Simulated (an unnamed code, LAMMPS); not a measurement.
# A ladder of settings on glassy 57SiO2-36ZnO-7P2O5 (mol %) (128 atoms), part 2 of 2

Aim: see how far forces, energy, pressure and gap of glassy 57SiO2-36ZnO-7P2O5 (mol %) (128 atoms) move when the settings change, and what each change costs. A setting counts as converged where the r.m.s. difference of forces stays under 1 % of the r.m.s. force.

unnamed code; Kohn-Sham DFT, PBE, PAW (set soft_2), plane waves.

The cell: 25 Si, 16 Zn, 6 P and 81 O. The quench rate of 25 K/ps far exceeds what a furnace or splat quench reaches. The starting topology of bonds comes from the classical model. Only the Γ point is sampled, in a cell whose shortest periodic width is 12 Å.

So far, gap on the k-mesh (eV): step 10 (what the reference run shows) 2.46. Also density (g/cm³): step 10 3.05.

### 11. Distances and neighbours

These statistics describe the geometry on which the runs were made.

Density 3.05 g/cm³, 13.74 Å³ an atom.

Pair distribution functions g(r), in bins of 0.2 Å:

```csv
r (Å),total,O-O,O-Si,O-Zn,O-P,Si-Si,Si-Zn
1.40,0.20,0.00,0.16,0.00,2.65,0.00,0.00
1.60,3.64,0.00,11.81,0.00,12.20,0.00,0.00
1.80,0.53,0.00,1.26,1.40,0.00,0.00,0.00
2.00,0.87,0.00,0.00,5.48,0.00,0.00,0.00
2.20,0.18,0.00,0.00,1.13,0.00,0.00,0.00
2.40,0.43,0.92,0.00,0.38,0.00,0.00,0.00
2.60,1.64,3.98,0.00,0.24,0.00,0.00,0.24
2.80,0.60,1.30,0.05,0.14,0.00,0.00,0.22
3.00,0.68,0.89,0.00,0.36,0.00,2.20,1.71
3.20,1.00,0.77,0.33,0.42,0.29,5.15,3.38
3.40,0.96,0.97,0.75,1.08,0.75,0.40,1.98
3.60,0.95,0.69,1.39,1.20,1.00,0.00,0.54
3.80,1.06,0.83,1.72,1.09,1.60,0.00,0.23
4.00,1.13,0.68,1.98,1.15,1.89,0.55,0.54
4.20,1.25,0.69,1.95,1.61,2.05,0.88,0.80
4.40,1.05,0.73,1.11,1.70,0.90,1.84,1.44
4.60,1.05,0.97,0.95,1.25,1.02,1.38,1.17
4.80,1.01,1.35,0.69,0.78,0.87,1.27,0.91
5.00,1.10,1.52,0.59,0.80,1.04,1.34,0.77
5.20,0.98,1.32,0.63,0.64,0.75,1.06,0.71
5.40,0.93,1.13,0.72,0.74,0.83,1.00,1.02
5.60,0.91,0.97,0.89,0.86,0.64,0.79,1.01
5.80,0.99,0.91,1.00,0.98,0.73,1.13,1.46
```

Bonds by pair of elements; cutoffs follow the first minimum of g(r), held within bounds set by covalent radii, and pairs that aren't listed don't count as bonded:

```csv
pair A-B,cutoff (Å),bonds,mean length (Å),spread (Å),shortest (Å),B about A,A about B
O-Si,2.12,100,1.62,0.058,1.5,1.24,4
O-Zn,2.5,63,2.03,0.141,1.81,0.778,3.94
O-P,1.98,24,1.52,0.028,1.48,0.296,4
```

How many atoms have how many bonded neighbours:

```csv
element,mean,2,3,4,5
O,2.31,57,23,1,0
P,4,0,0,6,0
Si,4,0,0,25,0
Zn,3.94,0,3,11,2
```

Bond angles, per cent of each kind in bins of 5°:

```csv
angle (°),O-Si-O,O-Zn-O,Si-O-Zn,O-P-O,Si-O-Si
65–70,0.0,1.1,0.0,0.0,0.0
70–75,0.0,2.1,0.0,0.0,0.0
75–80,0.0,1.1,0.0,0.0,0.0
80–85,0.0,3.2,0.0,0.0,0.0
85–90,0.0,8.4,4.3,0.0,0.0
90–95,0.0,13.7,2.2,0.0,0.0
95–100,4.7,9.5,2.2,0.0,0.0
100–105,20.7,6.3,4.3,8.3,0.0
105–110,35.3,11.6,6.5,47.2,0.0
110–115,24.0,11.6,15.2,41.7,0.0
115–120,8.7,5.3,6.5,0.0,0.0
120–125,5.3,7.4,4.3,2.8,0.0
125–130,0.7,4.2,21.7,0.0,2.9
130–135,0.7,5.3,6.5,0.0,0.0
135–140,0.0,1.1,4.3,0.0,17.6
140–145,0.0,2.1,2.2,0.0,5.9
145–150,0.0,1.1,10.9,0.0,14.7
150–155,0.0,1.1,4.3,0.0,20.6
155–160,0.0,0.0,2.2,0.0,5.9
160–165,0.0,2.1,0.0,0.0,17.6
165–170,0.0,1.1,2.2,0.0,8.8
170–175,0.0,0.0,0.0,0.0,2.9
175–180,0.0,1.1,0.0,0.0,2.9
```

Bond angles (no mean is given where the spread exceeds 20°):

```csv
angle,count,mean (°),spread (°)
O-Si-O,150,109,6.1
O-Zn-O,95,-,-
Si-O-Zn,46,125,18.1
O-P-O,36,109,3.6
Si-O-Si,34,152,11.6
```

Oxygen atoms by the number of network formers (Si, P, Ge, B, Al, As, Ga) bound to them:

```csv
network formers bound to O,O atoms,per cent
0,1,1.2
1,36,44.4
2,44,54.3
```

Network units: each former by its oxygen neighbours and how many of them bridge to another former:

```csv
former,O neighbours,bridging O,atoms
Si,4,1,2
Si,4,2,1
Si,4,3,14
Si,4,4,8
P,4,0,1
P,4,1,1
P,4,2,3
P,4,3,1
```

Bond length by coordination (bonds to H left out):

```csv
element,coordination,atoms,mean bond length (Å)
O,2,57,1.66
O,3,23,1.88
O,4,1,2.04
Zn,3,3,1.95
Zn,4,11,2.02
Zn,5,2,2.13
```

Rings of the network by King's shortest-path rule, up to 12 atoms, one path for each pair of neighbours; H, halogens, alkali and alkaline-earth atoms are left out, and the last column divides by all other atoms, bonded or not:

```csv
ring size (atoms),rings,per network atom
4,8,0.062
6,8,0.062
8,20,0.156
10,57,0.445
12,23,0.18
```

First main peaks of g(r), for some of the pairs, lie near 2.6 Å (O-O), 1.6 Å (O-Si), 2.0 Å (O-Zn), 1.5 Å (O-P), 3.1 Å (Si-Si) and 3.2 Å (Si-Zn). By these cutoffs 70 % of O atoms have 2, all P atoms have 4, all Si atoms have 4 and 69 % of Zn atoms have 4 bonded neighbours. The O-Si-O angle averages 109° with a spread of 6°. Counting bonds to Si and P alone, not to Zn, 54 % of the oxygens join two of these atoms and 44 % one; 1 % join none. The commonest Si unit has 4 oxygens, 3 of them shared with other formers (14 of 25 atoms). Rings of 10 atoms are the most common (49 % of those counted); sizes run from 4 to 12, where the search stops.

The surroundings of O84, which has 4 bonded neighbours where the commonest count for O is 2, nearest first, numbered as they follow in the input and with coordinates relative to it.

```csv
atom,x,y,z,distance (Å),bonds,Löwdin charge (e),Fx,Fy,Fz (eV/Å)
O84,0.00,0.00,0.00,0.00,4,-0.99,0.49,-0.21,-0.74
Si18,-1.24,0.99,-0.27,1.61,4,1.72,1.00,2.37,-0.60
Zn37,-0.22,-1.52,1.32,2.03,4,1.49,-0.03,-0.75,-0.19
Zn28,0.62,-1.31,-1.50,2.09,4,1.51,0.23,-0.26,0.02
Zn35,1.20,1.03,1.83,2.42,4,1.48,-0.59,-0.03,0.03
O80,-1.43,1.06,-1.93,2.63,2,-0.78,0.97,-0.82,0.53
O62,-0.27,-0.07,2.63,2.64,3,-0.99,0.25,-0.29,0.27
O101,-0.86,2.51,0.23,2.66,2,-0.82,0.89,0.31,0.19
O113,-2.61,0.71,0.38,2.73,2,-0.81,-3.92,-1.19,1.50
O116,1.30,-2.42,-0.08,2.75,3,-1.01,-0.85,0.46,-0.07
```

The column of bonds counts only the pairs O-Si within 2.12 Å, O-Zn within 2.50 Å, O-P within 1.98 Å; other neighbours, such as metal atoms beside each other in a compound, aren't counted, and periodic images can show an atom twice.

### 12. Results

```yaml
free_energy_per_atom: -934.1816 eV/atom
pressure: 4.273 GPa
r_m_s_force_component: 1.331 eV/Å
spacing_of_highest_filled_and_lowest_empty_level: 2.459 eV
wall_time_of_the_6_dft_runs: 7.6 min
```

What this shows: No finished run tests a higher cutoff or a denser k-mesh on its own, so convergence there is open. Of the numerical variants, scf.occupations.method = "gaussian" and scf.occupations.width = 0.01 (1.0e-4 %) and cutoff 350 eV (0.77 %) stay within 1 % of the reference; cutoff 200 eV (43 %) lies over 1 %. Among the changes of functional, dispersion, potentials or spin set against this reference, functional r2SCAN (500 eV) moves the forces most, by 143 meV/Å r.m.s. (11 %).

Between filled and empty levels lie 2.46 eV (at Γ alone); a semilocal functional tends to put such gaps too low. In a disordered cell it changes from sample to sample, and tail or defect levels can set it. By these cutoffs 70 % of O atoms have 2, all P atoms have 4, all Si atoms have 4 and 69 % of Zn atoms have 4 bonded neighbours.

What to keep in mind: The force components of 1.3 eV/Å r.m.s. hold both thermal displacement and the mismatch between the potential that made the cell and DFT. The stress is far from hydrostatic: its diagonal is 3.7, 6.1, 3.1 GPa, compression counted positive. The pressure of 4.3 GPa is that of one thermal frame, in which the classical model's bond lengths enter as well as the volume, without the kinetic term.

Measured cost of this study's runs, whether or not they are used above (Zn16Si25P6O81, 128 atoms), on shared hosts:

| program | run | level | k-mesh | cutoff | hardware | runs | wall time |
| --- | --- | --- | --- | --- | --- | --- | --- |
| unnamed code | SCF and DOS | PBE | 1×1×1 | 420 eV | 4 threads of AMD EPYC 7R43 (Zen 3) | 2 | 63 to 76 s each |
| unnamed code | SCF and DOS | PBE | 1×1×1 | 350 eV | 4 threads of AMD EPYC 7R43 (Zen 3) | 1 | 50 s |
| unnamed code | SCF and DOS (altered settings) | PBE | 1×1×1 | 200 eV | 4 threads of AMD EPYC 7R43 (Zen 3) | 1 | 32 s |
| unnamed code | SCF and DOS | r2SCAN | 1×1×1 | 500 eV | 4 threads of AMD EPYC 7R43 (Zen 3) | 1 | 2.2 min |
| unnamed code | SCF and DOS | – | 1×1×1 | 420 eV | 4 threads of AMD EPYC 7R43 (Zen 3) | 1 | 99 s |

[Logs are printed without paths, hosts, clocks, repeated set-up lines and the standing remarks that a program may print on its own settings, such as how far it seeks lower states.]

[Hosts, paths, dates, database ids (printed as entryN), source tags and the programs' standing remarks are cut or masked in the printed files.]
